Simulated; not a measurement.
## BaPdAu in the AlB2 type: electron–phonon coupling and resistivity

Aim: how strongly do electrons couple to phonons in BaPdAu in the AlB2 type, and what resistivity does that give?

Main program and level: unnamed code; DFT LDA, scalar-relativistic, plane waves, PAW; PAW set soft_1.

Report form: the programs' logs are mostly left out.

The structure was built from a prototype and need not be the compound's stable phase.

## (1) Set-up

The structure is hexagonal, space group P-6m2 (No. 187). Conventional cell: a = 4.709 Å, b = 4.709 Å, c = 4.944 Å, α = 90.00°, β = 90.00°, γ = 120.00°. Nearest to Ba lie 6 Au at 3.67 Å and 6 Pd at 3.67 Å. Nearest to Au lie 3 Pd at 2.72 Å and 6 Ba at 3.67 Å. Nearest to Pd lie 3 Au at 2.72 Å and 6 Ba at 3.67 Å. Farther neighbours are not listed.

As a file:

```cif
data_structure
_symmetry_space_group_name_H-M 'P-6m2'
_symmetry_Int_Tables_number 187
_cell_length_a 4.7089
_cell_length_b 4.7089
_cell_length_c 4.9444
_cell_angle_alpha 90.000
_cell_angle_beta 90.000
_cell_angle_gamma 120.000
_cell_volume 94.95
loop_
_atom_site_label
_atom_site_type_symbol
_atom_site_symmetry_multiplicity
_atom_site_Wyckoff_symbol
_atom_site_fract_x
_atom_site_fract_y
_atom_site_fract_z
_atom_site_occupancy
Ba1 Ba 1 a 0.00000 0.00000 0.00000 1
Au1 Au 1 d 0.33333 0.66667 0.50000 1
Pd1 Pd 1 f 0.66667 0.33333 0.50000 1
```

## (2) Rough relaxation

The start is far from rest, so a relaxation with loose thresholds does the first part.

Contents of input.yaml:

```yaml
crystal:
  lattice:
    - [4.70893, 0.0, 0.0]
    - [-2.35447, 4.07805, 0.0]
    - [0.0, 0.0, 4.94438]
  atoms:
    - { symbol: Ba, position: [0.0, 0.0, 0.0] }
    - { symbol: Au, position: [0.33333333, 0.66666667, 0.5] }
    - { symbol: Pd, position: [0.66666667, 0.33333333, 0.5] }
kpoints:
  mp_grid: { grid: [6, 6, 4] }
hamiltonian:
  xc: lda
  pseudopotentials: { kind: paw, paw: { folder: soft_1 }, xc_functional: pbe }
scf:
  occupations: { method: gaussian, width: 0.1 }
output:
  forces: true
  stress: true
  eigenvalues: true
relax:
  adjacent_minimum: "off"
  f_tol: 0.05
  max_steps: 80
  cell: { stress_tol: 0.5 }
```

On the command line:

```console
> dft run input.yaml --threads 4 --pin off --max-ram 12288MiB --backend cpu --events-out ev --progress --plain --runs-dir out
```

Elapsed: 9.9 s, on 4 threads of Arm Neoverse V1, shared host; peak memory 0.47 GiB.

Relaxation path:

| step | energy less that of the first step (eV) | largest force component (eV/Å) | pressure (GPa) | volume (Å³) |
| --- | --- | --- | --- | --- |
| 1 | 0.0000 | 0.0000 | -8.34 | 94.95 |
| 2 | -0.4447 | 0.0000 | -4.67 | 84.96 |
| 3 | -0.6187 | 0.0000 | -1.16 | 78.72 |
| 4 | -0.6693 | 0.0000 | 0.28 | 75.47 |
| 5* | -0.6670 | 0.0000 | 0.28 | 75.47 |

Relaxation steps marked * repeat the geometry before them on a plane-wave basis chosen anew for their cell, so energy and pressure can jump there.

The run keeps the 12 symmetry operations that it works with, so distortions that break them were not tested.

| cell as run | before | after | change |
| --- | --- | --- | --- |
| a (Å) | 4.709 | 4.544 | -3.5 % |
| b (Å) | 4.709 | 4.544 | -3.5 % |
| c (Å) | 4.944 | 4.221 | -14.6 % |
| volume (Å³/atom) | 31.65 | 25.16 | -20.5 % |

The relaxed structure:

```xyz
3
Lattice="4.5437 0.0000 0.0000 -2.2719 3.9350 0.0000 0.0000 0.0000 4.2212" Properties=species:S:1:pos:R:3 pbc="T T T"
Ba    0.0000    0.0000    0.0000
Au    0.0000    2.6233    2.1106
Pd    2.2719    1.3117    2.1106
```

Numbers from this step:

* pressure: 0.2845 GPa
* volume per atom: 25.16 Å³/atom
* metallic on mesh: yes
* gap on the k-mesh: 0 eV

The largest force is now zero by symmetry and the largest stress component 0.48 GPa.

## (3) Relaxation

Lattice constant and positions set the bands and the force constants, so the cell is relaxed first.

input.yaml, the sections that differ from step 2:

```yaml
crystal:
  lattice:
    - [4.5437221507, 2.7855e-06, 0.0]
    - [-2.2718634877, 3.9349774175, 0.0]
    - [0.0, 0.0, 4.2211952966]
  atoms:
    - { symbol: Ba, position: [0.0, 0.0, 0.0] }
    - { symbol: Au, position: [0.3333333333, 0.6666666667, 0.5] }
    - { symbol: Pd, position: [0.6666666667, 0.3333333333, 0.5] }
kpoints:
  mp_grid: { grid: [9, 9, 8] }
relax:
  adjacent_minimum: "off"
  f_tol: 0.005
  max_steps: 80
  cell: { stress_tol: 0.05 }
# hamiltonian, scf, output: as in step 2
```

It took 18 s on 4 threads; peak memory 0.51 GiB.

Relaxation path:

| step | energy less that of the first step (eV) | largest force component (eV/Å) | pressure (GPa) | volume (Å³) |
| --- | --- | --- | --- | --- |
| 1 | 0.0000 | 0.0000 | 0.29 | 75.47 |
| 2 | -0.0001 | 0.0000 | -0.16 | 75.90 |
| 3 | -0.0002 | 0.0000 | 0.00 | 75.74 |
| 4 | -0.0003 | 0.0000 | 0.00 | 75.74 |

The log counts 1 steps on a newly chosen plane-wave basis, not all of them marked here; energy and pressure can jump at such steps.

| conventional cell, symmetrised | before | after | change |
| --- | --- | --- | --- |
| a (Å) | 4.544 | 4.551 | +0.2 % |
| b (Å) | 4.544 | 4.551 | +0.2 % |
| c (Å) | 4.221 | 4.223 | +0.0 % |
| volume (Å³/atom) | 25.16 | 25.25 | +0.4 % |

The relaxed structure:

```xyz
3
Lattice="4.5511 0.0000 0.0000 -2.2755 3.9413 0.0000 0.0000 0.0000 4.2227" Properties=species:S:1:pos:R:3 pbc="T T T"
Ba    0.0000    0.0000    0.0000
Au    0.0000    2.6276    2.1114
Pd    2.2755    1.3138    2.1114
```

Numbers from this step:

| Property | Result |
| --- | --- |
| pressure | -0.003110 GPa |
| volume per atom | 25.25 Å³/atom |

The largest force is now zero by symmetry and the largest stress component 0.0070 GPa.

## (4) Relaxing tightly for phonons

No force is left; the cell is relaxed once more with another smearing and tight thresholds.

input.yaml, the sections that differ from step 3:

```yaml
crystal:
  lattice:
    - [4.5510502372, 2.79e-06, 0.0]
    - [-2.2755275348, 3.9413237243, 0.0]
    - [0.0, 0.0, 4.2227098593]
  atoms:
    - { symbol: Ba, position: [0.0, 0.0, 0.0] }
    - { symbol: Au, position: [0.3333333333, 0.6666666667, 0.5] }
    - { symbol: Pd, position: [0.6666666667, 0.3333333333, 0.5] }
kpoints:
  mp_grid: { grid: [9, 9, 6] }
scf:
  occupations: { method: methfessel_paxton, width: 0.2 }
relax:
  adjacent_minimum: "off"
  f_tol: 0.001
  max_steps: 60
  cell: { stress_tol: 0.01 }
# hamiltonian, output: as in step 3
```

Wall time 21 s (4 threads); peak memory 0.49 GiB; 79 s of CPU time.

Relaxation path:

| step | energy less that of the first step (eV) | largest force component (eV/Å) | pressure (GPa) | volume (Å³) |
| --- | --- | --- | --- | --- |
| 1 | 0.0000 | 0.0000 | 0.04 | 75.74 |
| 2 | -0.0009 | 0.0000 | -0.08 | 75.66 |
| 3 | -0.0011 | 0.0000 | 0.11 | 75.30 |
| 4 | -0.0012 | 0.0000 | -0.01 | 75.46 |
| 5 | -0.0012 | 0.0000 | 0.00 | 75.45 |
| 6 | -0.0011 | 0.0000 | 0.00 | 75.45 |

The log counts 1 steps on a newly chosen plane-wave basis, not all of them marked here; energy and pressure can jump at such steps.

| conventional cell, symmetrised | before | after | change |
| --- | --- | --- | --- |
| a (Å) | 4.551 | 4.565 | +0.3 % |
| b (Å) | 4.551 | 4.565 | +0.3 % |
| c (Å) | 4.223 | 4.181 | -1.0 % |
| volume (Å³/atom) | 25.25 | 25.15 | -0.4 % |

The relaxed structure:

```cif
data_structure
_symmetry_space_group_name_H-M 'P 1'
_symmetry_Int_Tables_number 1
_cell_length_a 4.5648
_cell_length_b 4.5648
_cell_length_c 4.1809
_cell_angle_alpha 90.000
_cell_angle_beta 90.000
_cell_angle_gamma 120.000
_cell_volume 75.45
loop_
_atom_site_label
_atom_site_type_symbol
_atom_site_fract_x
_atom_site_fract_y
_atom_site_fract_z
_atom_site_occupancy
Ba1 Ba 0.00000 0.00000 0.00000 1
Au2 Au 0.33333 0.66667 0.50000 1
Pd3 Pd 0.66667 0.33333 0.50000 1
```

Numbers from this step:

| Item | Value |
| --- | --- |
| pressure | 0.001257 GPa |
| volume per atom | 25.15 Å³/atom |

The largest force is now zero by symmetry and the largest stress component 0.0013 GPa, small enough for phonons.

## (5) Phonons: q 2×2×2, k 4×4×4

Couplings are defined for a stable lattice alone, so phonons come first.

Contents of input.yaml:

```yaml
crystal:
  lattice:
    - [4.5647663413, 2.7984e-06, 0.0]
    - [-2.2823855941, 3.9532022147, 0.0]
    - [0.0, 0.0, 4.1808586364]
  atoms:
    - { symbol: Ba, position: [0.0, 0.0, 0.0] }
    - { symbol: Au, position: [0.3333333333, 0.6666666667, 0.5] }
    - { symbol: Pd, position: [0.6666666667, 0.3333333333, 0.5] }
kpoints:
  mp_grid: { grid: [4, 4, 4] }
hamiltonian:
  xc: lda
  pseudopotentials: { kind: paw, paw: { folder: soft_1 }, xc_functional: pbe }
scf:
  occupations: { method: methfessel_paxton, width: 0.2 }
output:
  eigenvalues: true
phonons:
  method: dfpt
  qmesh: [2, 2, 2]
  temperatures: { t_max: 1000, t_step: 50 }
  qpath:
    path:
      - [[0.0, 0.0, 0.0], [0.5, 0.0, 0.0], [0.33333333, 0.33333333, 0.0], [0.0, 0.0, 0.0], [0.0, 0.0, 0.5], [0.5, 0.0, 0.5], [0.33333333, 0.33333333, 0.5], [0.0, 0.0, 0.5]]
      - [[0.5, 0.0, 0.5], [0.5, 0.0, 0.0]]
      - [[0.33333333, 0.33333333, 0.5], [0.33333333, 0.33333333, 0.0]]
    npoints: 10
```

Elapsed: 50 s, on 4 threads; peak memory 0.59 GiB.

Numbers from this step:

| Quantity | Value |
| --- | --- |
| zero point energy | 0.04760 eV/cell |
| share of imaginary modes in the plain interpolation between solved wavevectors | 0 |
| highest frequency, solved or plainly interpolated | 168.8 cm⁻¹ |
| Debye temperature (second moment) | 179 K |

Solved on the 2×2×2 mesh alone; all other wavevectors are interpolated. The phonon branches at the labelled points (cm⁻¹):

| point | branch 1 | branch 2 | branch 3 | branch 4 | branch 5 | branch 6 | branch 7 | branch 8 | branch 9 |
| --- | --- | --- | --- | --- | --- | --- | --- | --- | --- |
| Γ | 0 | 0 | 0 | 73 | 77 | 77 | 97 | 160 | 160 |
| halfway | 22 | 26 | 65 | 68 | 72 | 83 | 94 | 155 | 164 |
| M | 30 | 50 | 55 | 69 | 80 | 88 | 105 | 145 | 167 |
| halfway | 29 | 53 | 55 | 69 | 84 | 86 | 108 | 142 | 168 |
| K | 27 | 56 | 57 | 72 | 82 | 84 | 114 | 138 | 168 |
| halfway | 25 | 30 | 66 | 66 | 80 | 84 | 92 | 153 | 165 |
| Γ | 0 | 0 | 0 | 73 | 77 | 77 | 97 | 160 | 160 |
| halfway | 28 | 28 | 46 | 67 | 74 | 74 | 102 | 160 | 160 |
| A | 43 | 43 | 61 | 64 | 68 | 68 | 106 | 160 | 160 |
| halfway | 40 | 40 | 57 | 61 | 70 | 82 | 108 | 153 | 161 |
| L | 12 | 36 | 52 | 71 | 82 | 88 | 102 | 147 | 163 |
| halfway | 18 | 29 | 44 | 76 | 87 | 90 | 103 | 140 | 167 |
| H | 22 | 28 | 32 | 80 | 86 | 99 | 102 | 134 | 169 |
| halfway | 36 | 37 | 52 | 67 | 72 | 83 | 108 | 150 | 163 |
| A | 43 | 43 | 61 | 64 | 68 | 68 | 106 | 160 | 160 |
| jump to L | 12 | 36 | 52 | 71 | 82 | 88 | 102 | 147 | 163 |
| halfway | 34 | 39 | 53 | 70 | 81 | 92 | 101 | 146 | 165 |
| M | 30 | 50 | 55 | 69 | 80 | 88 | 105 | 145 | 167 |
| jump to H | 22 | 28 | 32 | 80 | 86 | 99 | 102 | 134 | 169 |
| halfway | 24 | 44 | 46 | 76 | 85 | 91 | 108 | 136 | 168 |
| K | 27 | 56 | 57 | 72 | 82 | 84 | 114 | 138 | 168 |

Lowest modes at the softest wavevector of the mesh. Modes at q = (0.500, 0.500, 0.500), with each element's share of the kinetic energy:

| mode | frequency (cm⁻¹) | Ba % | Au % | Pd % |
| --- | --- | --- | --- | --- |
| 1 | 12.1 | 23 | 41 | 36 |
| 2 | 36.4 | 0 | 65 | 35 |
| 3 | 52.4 | 1 | 41 | 58 |
| 4 | 71.0 | 100 | 0 | 0 |
| 5 | 82.0 | 26 | 67 | 7 |
| 6 | 88.4 | 76 | 18 | 6 |

Displacements in mode 1 (12.1 cm⁻¹), the largest set to 1, in the home cell:
```
Ba1  0.61 -0.35  0.00
Au2  0.00  0.00 -0.78
Pd3  0.00  0.00  1.00
```

Displacements in mode 6 (88.4 cm⁻¹), the largest set to 1, in the home cell:
```
Ba1  1.00 -0.58  0.00
Au2  0.00  0.00  0.48
Pd3  0.00  0.00 -0.36
```

Among the solved wavevectors the lowest mode, translations apart, is 12.1 cm⁻¹, so these are real on this k mesh.

## (6) Coupling and resistivity: q 2×2×2, k 4×4×4, scattering 8×8×8

The cheapest meshes give a first estimate and the cost of a run.

input.yaml: that of step 5 with these lines changed.

```diff
@@ -28 +28,6 @@
     npoints: 10
+  electrical_resistivity:
+    mesh: [8, 8, 8]
+    temperatures: [20.0, 50.0, 77.0, 100.0, 150.0, 200.0, 300.0, 400.0, 600.0, 800.0]
+  superconductivity: { mesh: [8, 8, 8], eliashberg_equations: false }
+  electron_occupations: "off"
```

Run time: 83 s. Hardware: 4 threads; peak memory 0.87 GiB; 5.1 min of CPU time.

Numbers from this step:

* resistivity at 300 K: 31.06 μΩ cm, mean of the axes
* coupling constant λ: 0.2871
* density of states at the Fermi level: 0.5844 states/eV a spin and cell
* log mean phonon energy ħω_log: 5.875 meV
* transport coupling constant λ_tr: 0.262, 0.262, 0.4082 (xx, yy, zz)
* Drude plasma energy: 4.33, 4.33, 2.803 eV (xx, yy, zz)
* resistivity times mean free path: 15.89, 15.89, 49.11 × 10⁻¹⁶ Ω m² (xx, yy, zz)
* second-moment phonon energy ħω₂: 9.328 meV

Phonon-limited, linearised Boltzmann equation on a 8x8x8 mesh. The resistivity by temperature; values in μΩ cm:

| temperature (K) | along x | along z |
| --- | --- | --- |
| 20 | 0.323 | 1.76 |
| 50 | 1.84 | 8.29 |
| 77 | 3.45 | 14.2 |
| 100 | 4.84 | 19.1 |
| 150 | 7.77 | 29.6 |
| 200 | 10.6 | 39.9 |
| 300 | 16.4 | 60.5 |
| 400 | 22.1 | 81.1 |
| 600 | 33.6 | 122 |
| 800 | 45.1 | 164 |

By its own test the run is not converged in the mesh. λ = 0.287 and 31.1 μΩ cm at 300 K. The run's own test puts 114 % between its two finest meshes on the component of the resistivity at 300 K that moves most, so it is not converged. By the run's own test λ moves by 42 % between its two finest scattering meshes.

## (7) Coupling and resistivity: q 3×3×2, k 6×6×6, scattering 8×8×8

The next rung changes the q mesh, which sets the reach of the force constants and couplings; the k mesh of the density and its response; the phonon self-energy between the q points, now taken in.

input.yaml: that of step 6 with these lines changed.

```diff
@@ -10,3 +10,3 @@
 kpoints:
-  mp_grid: { grid: [4, 4, 4] }
+  mp_grid: { grid: [6, 6, 6] }
 hamiltonian:
@@ -20,3 +20,3 @@
   method: dfpt
-  qmesh: [2, 2, 2]
+  qmesh: [3, 3, 2]
   temperatures: { t_max: 1000, t_step: 50 }
@@ -31,3 +31,2 @@
     temperatures: [20.0, 50.0, 77.0, 100.0, 150.0, 200.0, 300.0, 400.0, 600.0, 800.0]
-  superconductivity: { mesh: [8, 8, 8], eliashberg_equations: false }
-  electron_occupations: "off"
+  superconductivity: { mesh: [8, 8, 8] }
```

It took 6.7 min on 4 threads; peak memory 2.4 GiB.

Numbers from this step:

| Property | Result |
| --- | --- |
| zero point energy | 0.04936 eV/cell |
| highest frequency, solved or plainly interpolated | 174.6 cm⁻¹ |
| Debye temperature (second moment) | 185 K |
| resistivity at 300 K | 27.28 μΩ cm, mean of the axes |
| coupling constant λ | 0.2768 |
| density of states at the Fermi level | 0.575 states/eV a spin and cell |
| log mean phonon energy ħω_log | 6.729 meV |
| transport coupling constant λ_tr | 0.2484, 0.2484, 0.3311 (xx, yy, zz) |
| Drude plasma energy | 4.373, 4.373, 2.791 eV (xx, yy, zz) |
| resistivity times mean free path | 15.88, 15.88, 49.86 × 10⁻¹⁶ Ω m² (xx, yy, zz) |
| second-moment phonon energy ħω₂ | 9.928 meV |

The run reports squared frequencies that differ by up to 27 % between the solve mesh and the fine mesh. Some states were left unconverged by the eigensolver. By its own test the run is not converged in the mesh. λ = 0.277 and 27.3 μΩ cm at 300 K, against 0.287 and 31.1 in the run with q 2×2×2, k 4×4×4, scattering 8×8×8 (-3.6 % and -12.2 %). The run's own test puts 136 % between its two finest meshes on the component of the resistivity at 300 K that moves most, more than that change; on the next coarser mesh the mean ρ changes by -10.3 % between the two runs, against -12.2 % on the finest. By the run's own test λ moves by 13 % between its two finest scattering meshes.

## (8) Coupling and resistivity: scattering mesh 12×12×12

The next rung changes the scattering mesh, which samples the Fermi surface.

input.yaml: that of step 7 with these lines changed.

```diff
@@ -29,4 +29,4 @@
   electrical_resistivity:
-    mesh: [8, 8, 8]
+    mesh: [12, 12, 12]
     temperatures: [20.0, 50.0, 77.0, 100.0, 150.0, 200.0, 300.0, 400.0, 600.0, 800.0]
-  superconductivity: { mesh: [8, 8, 8] }
+  superconductivity: { mesh: [12, 12, 12] }
```

It took 15 min on 4 threads; peak memory 6.3 GiB; 61 min of CPU time.

Numbers from this step:

| Quantity | Value |
| --- | --- |
| resistivity at 300 K | 25.57 μΩ cm, mean of the axes |
| coupling constant λ | 0.2764 |
| density of states at the Fermi level | 0.5696 states/eV a spin and cell |
| log mean phonon energy ħω_log | 6.764 meV |
| transport coupling constant λ_tr | 0.2456, 0.2456, 0.3278 (xx, yy, zz) |
| Drude plasma energy | 4.476, 4.476, 2.885 eV (xx, yy, zz) |
| resistivity times mean free path | 15.41, 15.41, 48.24 × 10⁻¹⁶ Ω m² (xx, yy, zz) |
| second-moment phonon energy ħω₂ | 10.01 meV |

The Eliashberg function α²F has structure finer than the step of the table below, so its rows give means over 0.5 meV, whole bins alone (the curve runs from 0.083 to 21.1 meV). Peaks (meV: height): α²F 3.90: 0.113, 7.05: 0.118, 8.87: 0.118, 13.18: 0.221, 18.15: 0.0946, 20.81: 0.440; α²F tr 7.05: 0.158, 8.87: 0.115, 13.18: 0.0777, 19.15: 0.0896, 20.81: 0.540.

Table of Eliashberg function α²F by phonon energy; means over each step:

| phonon energy (meV) | α²F | α²F tr |
| --- | --- | --- |
| 0.5 | 5.2e-5 | 0 |
| 1.0 | 7.2e-4 | 1.5e-4 |
| 1.5 | 0.00260 | 6.3e-4 |
| 2.0 | 0.00479 | 0.00164 |
| 2.5 | 0.0167 | 0.0116 |
| 3.0 | 0.0502 | 0.0415 |
| 3.5 | 0.0864 | 0.0814 |
| 4.0 | 0.103 | 0.0969 |
| 4.5 | 0.0830 | 0.0803 |
| 5.0 | 0.0753 | 0.0761 |
| 5.5 | 0.0574 | 0.0541 |
| 6.0 | 0.0491 | 0.0561 |
| 6.5 | 0.0637 | 0.0825 |
| 7.0 | 0.105 | 0.141 |
| 7.5 | 0.0816 | 0.124 |
| 8.0 | 0.0578 | 0.0784 |
| 8.5 | 0.0619 | 0.0611 |
| 9.0 | 0.0787 | 0.0769 |
| 9.5 | 0.0543 | 0.0520 |
| 10.0 | 0.0691 | 0.0679 |
| 10.5 | 0.0823 | 0.0887 |
| 11.0 | 0.0477 | 0.0505 |
| 11.5 | 0.0223 | 0.0254 |
| 12.0 | 0.0166 | 0.0213 |
| 12.5 | 0.0389 | 0.0347 |
| 13.0 | 0.116 | 0.0636 |
| 13.5 | 0.0984 | 0.0511 |
| 14.0 | 0.0116 | 0.00918 |
| 14.5 | 2.0e-4 | 2.0e-4 |
| 15.0 | 0 | 0 |
| 15.5 | 0 | 0 |
| 16.0 | 0 | 0 |
| 16.5 | 0 | 0 |
| 17.0 | 1.8e-5 | 1.8e-5 |
| 17.5 | 0.00428 | 0.00391 |
| 18.0 | 0.0517 | 0.0421 |
| 18.5 | 0.0846 | 0.0663 |
| 19.0 | 0.0847 | 0.0772 |
| 19.5 | 0.0653 | 0.0573 |
| 20.0 | 0.0362 | 0.0175 |
| 20.5 | 0.153 | 0.154 |

The run reports squared frequencies that differ by up to 27 % between the solve mesh and the fine mesh. Some states were left unconverged by the eigensolver. By its own test the run is not converged in the mesh. λ = 0.276 and 25.6 μΩ cm at 300 K, against 0.277 and 27.3 in the run with q 3×3×2, k 6×6×6, scattering 8×8×8 (-0.1 % and -6.3 %). The run's own test puts 29 % between its two finest meshes on the component of the resistivity at 300 K that moves most, more than that change.

(Part 1 of 2 ends here.)

[Logs are printed without paths, hosts, clocks, repeated set-up lines and the standing remarks that a program may print on its own settings, such as how far it seeks lower states.]

[Hosts, paths, dates, database ids (printed as entryN), source tags and the programs' standing remarks are cut or masked in the printed files.]
